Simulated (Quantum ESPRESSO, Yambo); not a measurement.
# CdF2 (Fm-3m): Bethe-Salpeter spectra with Yambo, part 2 of 3

Wanted: excitons and ε₂ of CdF2 (Fm-3m), with cost.

Quantum ESPRESSO 7.5 and Yambo 5.3.0; PBE and many-body steps on it, plane waves. Known limits of the many-body steps: not at the basis limit; d shell near the gap, gap tends to lie low; no spin-orbit coupling in some runs; coarse k mesh; bindings not settled in the k mesh.

So far. Step 4 (Screening and self-energy, 4×4×4 mesh, 105 bands …): The gap on the mesh goes from 3.12 eV to 5.31 eV, a correction of +2.19 eV. Step 5 (Empty states on the mesh, 4×4×4 mesh, 52 bands): On this mesh the gap is 3.120 eV.

## Step 7: Excitons

Light makes an electron and a hole together. The Bethe-Salpeter equation adds their screened attraction and their exchange, in a window of bands around the gap.

This step: Bethe-Salpeter equation on PBE with a scissors shift with spin-orbit coupling, plane waves, norm-conserving pseudopotentials.

The input, bse3.in:

```
optics
bss
bse
em1s
dipoles
rim_cut
RandQpts= 1000000
RandGvec= 1 RL
Chimod= "HARTREE"
BSKmod= "SEX"
BSEmod= "resonant"
BSSmod= "d"
BSENGexx= 20 Ry
BSENGBlk= 4 Ry
% BSEQptR
 1 | 1 |
%
% BSEBands
 23 | 36 |
%
% BEnRange
 0 | 8 | eV
%
% BDmRange
 0.1 | 0.1 | eV
%
BEnSteps= 161
% BLongDir
 1 | 0 | 0 |
%
% BndsRnXs
 9 | 52 |
%
NGsBlkXs= 4 Ry
% LongDrXs
 1 | 1 | 1 |
%
% KfnQP_E
 2.45 | 1.0 | 1.0 |
%
WRbsWF
FFTGvecs= 42 Ry
```

Command:

```bash
OMP_NUM_THREADS=2 mpirun -n 2 yambo -F bse3.in -J bse3 -C bse3 > bse3.log
```

The log of the run:

```text
 Yambo, version 5.3.0

 [02] CORE Variables Setup
 =========================

  [... cell, symmetries and grids as in the set-up ...]

  [02.05] Energies & Occupations
  ==============================

  [X] === General ===
  [X] Electronic Temperature                        :  0.000000  0.000000 [eV K]
  [X] Bosonic    Temperature                        :  0.000000  0.000000 [eV K]
  [X] Finite Temperature mode                       : no
  [X] El. density                                   :  0.86947E+24 [cm-3]
  [X] Fermi Level                                   :  6.541726 [eV]

  [X] === Gaps and Widths ===
  [X] Conduction Band Min                           :  3.120445 [eV]
  [X] Valence Band Max                              :  0.000000 [eV]
  [X] Filled Bands                                  :   34
  [X] Empty Bands                                   :   35   52
  [X] Direct Gap                                    :  3.534507 [eV]
  [X] Direct Gap localized at k                     :  1
  [X] Indirect Gap                                  :  3.120445 [eV]
  [X] Indirect Gap between kpts                     :   8   1
  [X] Last valence band width                       :  0.414062 [eV]
  [X] 1st conduction band width                     :  4.979286 [eV]

 [03] Transferred momenta grid and indexing
 ==========================================

 [BZ sampling] Q-grid is User defined and/or read from the database

 IBZ Q-points                                      :   8
 BZ  Q-points                                      :   64

 K/Q-points units:
 rlu = crystal or reduced units; cc = cartesian coordinates; iku = interal k-units

 Q [1]          [rlu]:  0.000000  0.000000  0.000000
 Q [2]          [rlu]: -0.36046E-16 -0.36046E-16  0.25000
 Q [3]          [rlu]:  0.72092E-16  0.72092E-16 -0.50000
 Q [4]          [rlu]: -0.65886E-17  0.25000      0.25000
 Q [5]          [rlu]:  0.60598E-16  0.25000      0.50000
 Q [6]          [rlu]:  0.72092E-16  0.25000     -0.25000
 Q [7]          [rlu]:  0.13177E-16 -0.50000     -0.50000
 Q [8]          [rlu]:  0.250000 -0.500000 -0.250000

  [03.01] X + BSE indexes
  =======================

   [03.01.01] Sigma indexes
   ========================

 [04] Coloumb potential Random Integration (RIM)
 ===============================================

  [04.01] RIM initialization
  ==========================

  * Diagonal components only detected *

  8 x (sBL volume)        :  0.117498 [a.u.]
  sBZ random points       :  1000000
  Points outside the sBZ  :   7968281
  RL volume               :  0.939984 [a.u.]
  Integrated volume       :  0.943725 [a.u.]

  [04.02] RIM integrals
  =====================

  Gamma point sphere radius             :  0.088844 [a.u.]
  Points outside the sphere             :   800476
  [Int_sBZ(q=0) 1/q^2]*(Vol_sBZ)^(-1/3) =:  7.776341
                                 should be <:  7.795600

  Summary of Coulomb integrals for non-metallic bands |Q|[au] RIM/Bare

  Q [1] 0.100000E-4 0.997530 * Q [2] 0.267211 1.068862
  Q [4] 0.308548 1.067204 * Q [6] 0.436353 1.029264
  Q [5] 0.511670 1.022872 * Q [3] 0.534422 1.020326
  Q [7] 0.617097 1.017560 * Q [8] 0.689935 1.014592

 [05] External/Internal QP corrections
 =====================================

 [QP_apply] Action to be applied: USER defined scissor

  [05.01]  QP corrections report
  ==============================

  [K+QP] === General ===
  [K+QP] Electronic Temperature                     :  0.000000  0.000000 [eV K]
  [K+QP] Bosonic    Temperature                     :  0.000000  0.000000 [eV K]
  [K+QP] Finite Temperature mode                    : no
  [K+QP] El. density                                :  0.86947E+24 [cm-3]
  [K+QP] Fermi Level                                :  0.000000 [eV]

  [K+QP] === Gaps and Widths ===
  [K+QP] Conduction Band Min                        :  5.570445 [eV]
  [K+QP] Valence Band Max                           :  0.000000 [eV]
  [K+QP] Filled Bands                               :   34
[...]
[K+QP] Indirect Gap                               :  5.570445 [eV]
  [K+QP] Indirect Gap between kpts                  :   8   1
  [K+QP] Last valence band width                    :  0.414062 [eV]
  [K+QP] 1st conduction band width                  :  4.979286 [eV]

  [coarse-grid] Minimum Bare Gap        [ev]:  3.120445
  [coarse-grid] Minimum Gap Correction  [ev]:  2.450000

  Eqp @ K [1]
  -98.37255 -98.37255 -63.50901 -63.50901 -57.70369 -57.70369 -57.70369 -57.70369
  -20.73784 -20.73784 -19.63696 -19.63696  -5.73665  -5.73665  -5.73665  -5.73665
  -5.428159 -5.428159 -4.345392 -4.345392 -4.345392 -4.345392 -1.034261 -1.034261
  -0.951027 -0.951027 -0.951027 -0.951027 -0.524543 -0.524543 -0.524543 -0.524543
   -0.41406  -0.41406   5.57044   5.57044  14.77914  14.77914  15.37109  15.37109
   15.37109  15.37109  20.13907  20.13907  22.38639  22.38639  22.38639  22.38639
   25.86795  25.86795  25.86796  25.86803
  Eqp @ K [2]
[...]
24.65059  24.65075  25.81655  25.82020
  Eqp @ K [3]
[...]
23.61853  23.61853  25.79524  25.79580
  Eqp @ K [4]
[...]
25.38979  25.38980  25.97269  25.97283
  Eqp @ K [5]
[...]
24.77651  24.77651  24.87855  24.87856
  [... 2 further k-points ...]
  Eqp @ K [8]
[...]
-2.565472 -2.565472 -1.525359 -1.525359 -1.512399 -1.512399 -0.604945 -0.604945
  -0.650612E-7   0.00000      10.5497      10.5497      13.9190      13.9190      14.0587      14.0587
   14.30257  14.30257  18.73429  18.73429  21.70351  21.70351  23.59926  23.59926
   23.61174  23.61174  27.39423  27.39460

 [06] Dipoles
 ============

  [06.01] Setup: observables and procedures
  =========================================

  [WARNING] [x,Vnl] slows the Dipoles computation. To neglect it rename the ns.kb_pp file

  [WARNING] [r,Vnl^pseudo] included in position and velocity dipoles.

  [WARNING] In case H contains other non local terms, these are neglected

 [07] Static Dielectric Matrix
 =============================

 [WR./bse3//ndb.em1s]------------------------------------------------------------
  Brillouin Zone Q/K grids (IBZ/BZ)                :    8   64    8   64
  RL vectors                                       :  1291 [WF]
  Coulomb cutoff potential                         : none
  Electronic Temperature                           :  0.000000 [K]
  Bosonic    Temperature                           :  0.000000 [K]
  Static diel. fun.  energies                      : Perdew, Burke & Ernzerhof(X)+Perdew, Burke & Ernzerhof(C)
  wavefunctions                                    : Perdew, Burke & Ernzerhof(X)+Perdew, Burke & Ernzerhof(C)
  Global Gauge                                     : length
  X matrix size                                    :   51
  X band range                                     :    9   52
  X e/h energy range                               : -1.000000 -1.000000 [eV]
  X Time ordering                                  : T
  X Hxc Kernel                                     : HARTREE
  X Drude frequency                                :  0.000000  0.000000
  X poles                                          :  100.0000 [o/o]
  RL vectors in the sum                            :  1291
  [r,Vnl] included                                 : yes
  Field direction                                  :  0.577350E-5  0.577350E-5  0.577350E-5
  BZ energy Double Grid                            : no
  BZ energy DbGd points                            : 0
  BZ Q point size factor                           : -1.000000
  X Optical Averaged directions                    : none

 [08] Bethe Salpeter Equation driver
 ===================================

  [08.01] Bethe Salpeter Equation @q1
  ===================================

   [08.01.01] Transition pre-analysis @q1
   ======================================

   [08.01.02] Transition Groups build-up @q1
   =========================================

   [BSK] Transition groups (total):  16
   [BSK] Size (resonant):  1536
   [BSK]         (total):  1536
   [BSK] N. of matrices :  1

   [08.01.03] Loading Dipoles @q1
   ==============================

   [08.01.04] Independent Particles properties @q1
   ===============================================

   ==========================================================

   [BSE] Exchange components :   459
   [BSE] Correlation components :   51  229

    [08.01.05.01] Screened interaction header I/O
    =============================================

    [08.01.05.02] Main kernel loop
    ==============================

    [08.01.05.03] Wave-Function Phases
    ==================================

    [BSE] WF phases found       :  16.70387 [o/o]

   [08.01.06] BSE solver(s) @q1
   ============================

   [08.01.07] Diago Solver @q1
   ===========================

 [11] Game Over & Game summary
```

Numbers from this step:

```
transitions in the window                                      : 1536
direct gap of the transition levels                            : 5.985 eV
lowest state                                                   : 4.830 eV
first strong exciton (over a fiftieth of the strongest listed) : 5.404 eV
binding of the lowest state below the direct gap               : 1.155 eV
Coulomb term of one mesh cell                                  : 1.187 eV
```

The binding is 0.97 times the screened Coulomb term of one mesh cell (1.19 eV), so it is not shown settled.

The lowest state lies at 4.830 eV, 1.155 eV under the direct gap.

Lines within 3 meV are set at the lowest of them, and the highest group, which the list may cut short, is left out. Lines of the exciton spectrum (strongest = 100):

```
position (eV)  lines merged  strength, relative
        4.830             1                 0.0
        4.838             3                 0.0
        4.943             5                 0.0
        4.963             3                 0.0
        5.384             5                 0.0
        5.404             3                 100
        5.464             1                 0.0
```

The ε₂ has structure finer than the step of the table below, so its rows give means over 0.2 eV, whole bins alone (the curve runs from 0 to 8 eV). Peaks (eV: height): BSE 5.45: 4.50, 6.65: 5.61, 7.60: 2.66; no electron-hole interaction 6.55: 1.76.

Field along x; broadening 0.1 eV; transition window only. Limits: finite bands, cutoff and mesh; d shell near the gap, gap tends to lie low; coarse k mesh; exciton not shown settled in the k mesh. Table of ε₂ by photon energy; means over each step:

```
photon energy (eV)      BSE  no electron-hole interaction
               0.2  0.00507                       0.00293
               0.4  0.00540                       0.00307
               0.6  0.00577                       0.00322
               0.8  0.00618                       0.00339
               1.0  0.00663                       0.00357
               1.2  0.00714                       0.00377
               1.4  0.00772                       0.00398
               1.6  0.00837                       0.00421
               1.8  0.00912                       0.00447
               2.0  0.00997                       0.00475
               2.2   0.0110                       0.00506
               2.4   0.0121                       0.00540
               2.6   0.0135                       0.00578
               2.8   0.0151                       0.00621
               3.0   0.0171                       0.00670
               3.2   0.0196                       0.00724
               3.4   0.0227                       0.00787
               3.6   0.0266                       0.00859
               3.8   0.0319                       0.00943
               4.0   0.0392                        0.0104
               4.2   0.0498                        0.0116
               4.4   0.0663                        0.0130
               4.6   0.0945                        0.0148
               4.8    0.151                        0.0170
               5.0    0.295                        0.0199
               5.2    0.916                        0.0239
               5.4     3.56                        0.0297
               5.6     1.97                        0.0387
               5.8    0.525                        0.0547
               6.0    0.340                        0.0889
               6.2    0.433                         0.194
               6.4     1.12                         0.805
               6.6     4.33                          1.37
               6.8     2.29                         0.377
               7.0     1.11                         0.168
               7.2    0.967                         0.147
               7.4     1.19                         0.196
               7.6     2.36                         0.403
               7.8    0.876                          1.36
```

## Step 8: Empty states on the mesh, 6×6×6 mesh, 52 bands

This step: Quantum ESPRESSO 7.5; DFT, PBE with spin-orbit coupling, plane waves, norm-conserving pseudopotentials.

The input, pw.in:

```
&control
  calculation = 'nscf'
  prefix = 'x'
  outdir = 'o'
  pseudo_dir = 'pseudo'
/
&system
  ibrav = 0
  nat = 3
  ntyp = 2
  ecutwfc = 94.0
  nbnd = 52
  force_symmorphic = .true.
  noncolin = .true.
  lspinorb = .true.
/
&electrons
  conv_thr = 1e-9
  electron_maxstep = 80
  diago_full_acc = .true.
  diago_thr_init = 5e-6
/
ATOMIC_SPECIES
  Cd 112.41 Cd.upf
  F 18.998 F.upf
CELL_PARAMETERS angstrom
  0.0000000000 2.6940000000 2.6940000000
  2.6940000000 -0.0000000000 2.6940000000
  2.6940000000 2.6940000000 -0.0000000000
ATOMIC_POSITIONS crystal
  Cd 0.0000000000 0.0000000000 0.0000000000
  F 0.2500000000 0.2500000000 0.2500000000
  F 0.7500000000 0.7500000000 0.7500000000
K_POINTS automatic
  6 6 6 0 0 0
```

Command:

```bash
OMP_NUM_THREADS=1 mpirun -n 4 pw.x -nk 4 -in pw.in > pw.out
```

The log of the run:

```text
[banner, memory and clock lines left out]
Program PWSCF v.7.5 starts

     Atomic positions and unit cell read from directory:
     o/x.save/

     Message from routine setup:
     using ibrav=0 with symmetry is DISCOURAGED, use correct ibrav instead

     G-vector sticks info

     bravais-lattice index     =            0
     lattice parameter (alat)  =       7.1997  a.u.
     unit-cell volume          =     263.8878 (a.u.)^3
     number of atoms/cell      =            3
     number of atomic types    =            2
     number of electrons       =        34.00
[...]
29.9597  29.9597  29.9597  29.9598

          k = 0.1179 0.1179-0.1179 (  4047 PWs)   bands (ev):

[...]
29.4466  29.4466  29.9274  29.9340

          k = 0.2357 0.2357-0.2357 (  4068 PWs)   bands (ev):

[...]
6.1795   6.1795  12.4896  12.4896  16.6467  16.6467  20.3258  20.3258
    20.7709  20.7709  25.0319  25.0319  25.0475  25.0475  25.8413  25.8413
    28.1836  28.1836  29.8948  29.9051

          k =-0.3536-0.3536 0.3536 (  4092 PWs)   bands (ev):

     [... further k-points ...]

     highest occupied, lowest unoccupied level (ev):     6.5228    9.6622

     XML data file, pseudopotentials, collected wavefunctions
```

The job ended after 11 s (4 MPI ranks; peak memory 0.39 GiB).

This step gave:

```yaml
gap: 3.139 eV
k_of_the_valence_top: 0.1667, -0.5, -0.3333
k_of_the_conduction_bottom: 0, 0, 0
least_direct_gap: 3.535 eV
k_points_computed: 16
lowest_point_of_the_top_converged_band_above_the_valence_top: 22.48 eV
```

On this mesh the gap is 3.139 eV.

## Step 9: Conversion and set-up

This step: Yambo 5.3.0; conversion and set-up on PBE with spin-orbit coupling, plane waves, norm-conserving pseudopotentials.

Command:

```bash
(cd o/x.save; p2y > p2y.log; mv SAVE ../..); yambo > setup.log
```

The log of the run:

```text
 Yambo, version 5.3.0

 [02] CORE Variables Setup
 =========================

  [02.01] Unit cells
  ==================

  Cell kind             :  FCC
  Atoms in the cell     :  Cd  F
  number of Cd atoms    :  1
  number of F  atoms    :  2

  List of atomic masses
  Mass of Cd    :  112.4100
  Mass of F     :  18.99800

  List of atomic coordinates    : [cc]
  Cd1       :  0.000000  0.000000  0.000000  order 1
  F1       :  2.545461  2.545461  2.545461  order 2
  F2       :  7.636383  7.636383  7.636383  order 3

  Alat factors          :  5.090922  5.090922  5.090922 [a.u.]
[...]
Q [ 1]         [rlu]:  0.000000  0.000000  0.000000
 Q [ 2]         [rlu]: -0.24198E-17 -0.24198E-17  0.16667
 Q [ 3]         [rlu]: -0.48396E-17 -0.48396E-17  0.33333
[...]
Q [ 8]         [rlu]:  0.72092E-16  0.16667     -0.33333
 Q [ 9]         [rlu]:  0.48396E-17  0.16667     -0.16667
 Q [10]         [rlu]: -0.31274E-16  0.33333      0.33333
     [... 4 further rows ...]
 Q [15]         [rlu]:  0.166667  0.333333 -0.333333
 Q [16]         [rlu]:  0.166667 -0.500000 -0.333333

  [03.01] X indexes
  =================

   [03.01.01] Sigma indexes
   ========================

 [06] Game Over & Game summary
```

(Continued in part 3 of 3.)

[Paths, hosts, dates, memory and timing lines, banners, echoed tables and standing remarks are left out of the program output.]

[Logs are printed without paths, hosts, clocks, repeated set-up lines and the standing remarks that a program may print on its own settings, such as how far it seeks lower states.]

[Runs of the session that timed out or met a known fault of the program may be left out.]

[Hosts, paths, dates, database ids (printed as entryN), source tags and the programs' standing remarks are cut or masked in the printed files.]
